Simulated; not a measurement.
# Simulated STM of 1T-SbSCl, 3 layers, AB, part 2 of 2

Wanted: filled- and empty-state images of 1T-SbSCl, 3 layers, AB.

Plane-wave DFT, PBE-D4, built-in PAW (the session's first sound run).

So far. Step 2 (Relaxing the slab): The lattice constant a goes from 3.980 to 3.887 Å.

## (3) Band densities for the images (continued)

Band density in the ca plane at fractional y = 0.000, with atoms of Sb and Cl within 0.2 Å of it.

Ten even steps from '0' (-0.05 Å⁻³) to '9' (0.17 Å⁻³), each cell a mean:
```
22222222222222222222247611322222223678642222
22222222222222222222235654322222223688432222
22222222222222222222223443223332222343222222
22222222222222222233332222234433222222223322
22222222222222222234432222345543222222233322
22222222222222222233432222344443222222233322
22222222222222222223322332233332222333222222
22222222222222222222224554322322223465322222
22222222222222222222236743322222223699632222
22222222222222222222247500332222223445742222
```
Columns run along c (16.0 Å, from fractional 0.04 to 0.53 of the cell), rows up along a (3.9 Å). Atoms in or near the plane, at fractional coordinates: Sb at (0.31, 0.00), Cl at (0.44, 0.00).

Band density in the ca plane at fractional y = 0.000, with atoms of Sb and Cl within 0.2 Å of it.

Ten even steps from '0' (0.00 Å⁻³) to '9' (0.46 Å⁻³), each cell a mean:
```
00000000000000000121000000000158786200000000
00000000000000000012111000000136863100000000
00000000000000000001111111000012221000001100
00000000000000121100001222100000000000111110
00000000000001222100001232100000000011122221
00000000000000122100001222100000000001112211
00000000000000111000011111100001110000011110
00000000000000000011111000000014531000000000
00000000000000000122110000000148984100000000
00000000000000000120000000000157276200000000
```
Columns run along c (16.0 Å, from fractional 0.09 to 0.57 of the cell), rows up along a (3.9 Å). Atoms in or near the plane, at fractional coordinates: Sb at (0.31, 0.00), Cl at (0.44, 0.00).

Over the biases and setpoints the corrugation runs from 0.085 to 1.0 Å.

## (4) Varying the input

A run with a changed input: it repeats the earlier run that gave the images with kpoints.mp_grid.grid from [18, 18, 1] to [5, 5, 1]; its output block differs too.

File input.yaml:

```yaml
crystal:
  lattice:
    - [3.8872985322, 0.0, 0.0]
    - [-1.9436492661, 3.366499281, 0.0]
    - [0.0, 0.0, 33.0246157056]
  atoms:
    - { symbol: Cl, position: [0.6666666667, 0.3333333333, 0.2573837672] }
    - { symbol: Sb, position: [0.0, 0.0, 0.3107094411] }
    - { symbol: S, position: [0.3333333333, 0.6666666667, 0.3540316035] }
    - { symbol: Cl, position: [0.0, 0.0, 0.4422161899] }
    - { symbol: Sb, position: [0.3333333333, 0.6666666667, 0.4953769865] }
    - { symbol: S, position: [0.6666666667, 0.3333333333, 0.5387156728] }
    - { symbol: Cl, position: [0.6666666667, 0.3333333333, 0.6458744384] }
    - { symbol: Sb, position: [0.0, 0.0, 0.6992048404] }
    - { symbol: S, position: [0.3333333333, 0.6666666667, 0.7426162328] }
kpoints:
  mp_grid: { grid: [5, 5, 1] }
hamiltonian:
  xc: pbe
  dispersion: d4
scf:
  occupations: { method: fermi_dirac, width: 0.05 }
  convergence: { dr2_threshold: 1.0e-09 }
  n_extra_bands: 16
efield:
  axis: 3
  dipole_correction: true
  ramp_position: 0.97
  ramp_width: 0.06
output:
  band_densities: [{ e_range: [-2.0, 0] }, { e_range: [0, 2.0] }]
  write_potential: true
  write_density: true
  volumetric_format: npy
```

Launch:

```
$ dft run input.yaml --threads 2 --pin off --max-ram 3072MiB --backend cpu --events-out ev --progress --plain --runs-dir out
```

Run time: 10 s. Hardware: 2 threads of AMD EPYC 7R43, shared host; peak memory 0.71 GiB; 19 s of CPU time.

```csv
quantity,this run,earlier run,difference
dipole along the normal (e·Å),0.09395,0.09782,-0.0039
decay constant at -2 V (Å⁻¹),1.366,1.352,0.014
"corrugation at -2 V, setpoint from 2.5 Å (Å)",0.5874,0.6159,-0.028
decay constant at +2 V (Å⁻¹),1.087,1.052,0.035
"corrugation at +2 V, setpoint from 2.5 Å (Å)",0.2580,0.3571,-0.099
```

What moves beyond 0.01 in its unit (for the dipole 0.5 % and 5e-5 e·Å, for corrugations under 0.1 Å a tenth of their size): corrugation at +2 V, setpoint from 2.5 Å (-0.0991 Å), dipole along the normal (-0.00386 e·Å), decay constant at +2 V (+0.0353 Å⁻¹), corrugation at -2 V, setpoint from 2.5 Å (-0.0285 Å) and decay constant at -2 V (+0.014 Å⁻¹).

The change shows in the results, which are not taken further.

## (5) A changed input

An input spoilt on purpose, to show how the run answers: it repeats the earlier run that gave the images with efield.ramp_width from 0.06 to 0.9, and scf.max_iter set to 50; its output block differs too.

Edit input.yaml of step 4 so:

```diff
@@ -16,3 +16,3 @@
 kpoints:
-  mp_grid: { grid: [5, 5, 1] }
+  mp_grid: { grid: [18, 18, 1] }
 hamiltonian:
@@ -24,2 +24,3 @@
   n_extra_bands: 16
+  max_iter: 50
 efield:
@@ -28,3 +29,3 @@
   ramp_position: 0.97
-  ramp_width: 0.06
+  ramp_width: 0.9
 output:
```

The job ended after 0.76 s (2 threads; peak memory 0.63 GiB).

The program refused the input before any cycle.

The program's message: “Error: efield: ion 0 (Cl) at fractional coordinate 0.2574 along the field axis lies inside the sawtooth ramp with 2 of the planes that the density is read on at each end, [0.9611, 0.8789] — the ramp m …”

The fault put into the input: a ramp so wide that it reaches the atoms.

## (6) Summary of results

- filled states, sample bias -0.8 V, setpoint the mean density at 2.5 Å: corrugation 0.30 Å, highest over S
- filled states, sample bias -0.8 V, setpoint the mean density at 4 Å: corrugation 0.085 Å, highest over S
- filled states, sample bias -2 V, setpoint the mean density at 2.5 Å: corrugation 0.62 Å, highest over S
- filled states, sample bias -2 V, setpoint the mean density at 4 Å: corrugation 0.24 Å, highest over S
- filled states, sample bias -3 V, setpoint the mean density at 2.5 Å: corrugation 0.60 Å, highest over S
- filled states, sample bias -3 V, setpoint the mean density at 4 Å: corrugation 0.24 Å, highest over S
- empty states, sample bias +0.8 V, setpoint the mean density at 2.5 Å: corrugation 1.0 Å, highest over Sb
- empty states, sample bias +0.8 V, setpoint the mean density at 4 Å: corrugation 0.16 Å, highest over Sb
- empty states, sample bias +2 V, setpoint the mean density at 2.5 Å: corrugation 0.36 Å, highest over S
- empty states, sample bias +2 V, setpoint the mean density at 4 Å: corrugation 0.13 Å, highest over S
- empty states, sample bias +3 V, setpoint the mean density at 2.5 Å: corrugation 0.41 Å, highest over S
- empty states, sample bias +3 V, setpoint the mean density at 4 Å: corrugation 0.13 Å, highest over S

In words: The bright spots lie over S in the filled states and over Sb or, by bias and height, over S in the empty states, with corrugations from 0.085 to 1.0 Å. Between 3 and 5 Å the density falls as exp(−2κz) with κ from 1.04 to 1.37 Å⁻¹, so the current drops by a factor of 7.9 to 16 per ångström. Biases count from the Fermi level of the run, which lies in the gap, so windows that don't reach a band edge give no image. The Tersoff-Hamann model takes an s-wave tip and leaves out forces between tip and sample. Images nearer than 3 Å are at the edge of what it can describe. Spin-orbit coupling is left out, which matters for the bands of elements this heavy.

[Logs are printed without paths, hosts, clocks, repeated set-up lines and the standing remarks that a program may print on its own settings, such as how far it seeks lower states.]

[Hosts, paths, dates, database ids (printed as entryN), source tags and the programs' standing remarks are cut or masked in the printed files.]
